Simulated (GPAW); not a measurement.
Records of electronic-structure calculations.

Geometry or basis: what sets the conductance of ethane-1,2-diamine between two Cu chains. The cell holds 24 atoms: 12 Cu, 2 N, 8 H and 2 C. Its edges and angles: a = 9.048 Å, b = 9.000 Å, c = 32.554 Å, α = 90.0°, β = 90.0°, γ = 90.0°. Regions: left lead, 6 atoms (6 Cu); channel, 12 atoms (2 N, 8 H and 2 C); right lead, 6 atoms (6 Cu). Vacuum lies along a and b. The structure is stacked along c, and the current runs across the ab planes. The calculation used GPAW LCAO, PAW setups; Landauer transmission from Green's functions with principal layers (ASE), zero bias (and 2 further levels or steps) in GPAW 26.7.0, with DZP basis, PBE, grid spacing 0.18 Å, smearing width 0.1 eV, energies (-2, 2, 0.025) eV, broadening 0.0001 eV, 1×1×3 SCF mesh, 16 k-points along the leads, period 6.9 Å, temperature 300 K, bias (0.1, 0.2, 0.5, 1, 1.5, 2) V in one of its runs. The conductance is 0.00903 G₀. The transmission at the Fermi level, mean of the spins is 0.00910. It took 7 runs, 24 min in all on 1 thread of Arm Neoverse V1, shared host (the runs of this entry). In the dzp basis the junction conducts 0.00903 G₀ at 300 K, with T = 0.00910 a spin at the Fermi level; the sz basis reaches that conductance within 10 %. Relaxation moved atoms by up to 0.50 Å and took the conductance from 0.0193 to 0.00903 G₀, as a ratio a larger change than the step from dzp to the minimal basis. The leads kept an estimated spacing and the cell its length, so the junction may be under some tension or compression. The geometry comes from the orbital basis, which tends to overbind, and kept the symmetry of the start, so a structure of lower symmetry may lie lower. Semilocal functionals put molecular levels too near the Fermi level, so such conductances usually come out too high, and chain electrodes have a sharper density of states than real ones. The currents use the zero-bias T(E) throughout, which holds only while the bias is small against the distance to the nearest feature.

[Hosts, paths, dates, database ids (printed as entryN), source tags and the programs' standing remarks are cut or masked in the printed files.]
